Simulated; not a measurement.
Computed results, one entry a study.

```
Graphene monolayer in a perpendicular field
1.0
     2.45856    0.00000    0.00000
    -1.22928    2.12917    0.00000
     0.00000    0.00000   18.00000
C
2
Direct
  0.66667 0.33333 0.50000
  0.33333 0.66667 0.50000
# method: plane-wave DFT, PBEsol-D3(BJ), built-in PAW (and 10 further levels or steps)
# program: unnamed code
# settings of one run: cutoff 420 eV, 24×24×1 k-mesh, smearing width 0.05 eV, 1 layers, stack graphene monolayer
# cost: 16 runs, 77 s in all on 2 threads of Intel Xeon 6975P-C (Granite Rapids), shared host (the runs of this entry)
# notes: The program’s warnings: xc potential rough in thin density. There is no gap over 0.03 eV, with or without the field.
# gap without field: none
# work function, upper face: 4.31 eV
# equivalent conductor thickness, atoms held: 2.08 Å
# equivalent conductor thickness, atoms relaxed: 2.08 Å
# equivalent conductor thickness, LDA: 2.08 Å
# equivalent conductor thickness, PBE: 2.08 Å
# equivalent conductor thickness, r2SCAN: 2.07 Å
# equivalent conductor thickness, HSE06: 2.07 Å
```

[Logs are printed without paths, hosts, clocks, repeated set-up lines and the standing remarks that a program may print on its own settings, such as how far it seeks lower states.]

[Hosts, paths, dates, database ids (printed as entryN), source tags and the programs' standing remarks are cut or masked in the printed files.]

[Maps of the electrostatic potential energy from the program leave out the sawtooth potential of an applied field or a dipole correction, so their vacuum need not be flat; planar profiles and work functions include it.]
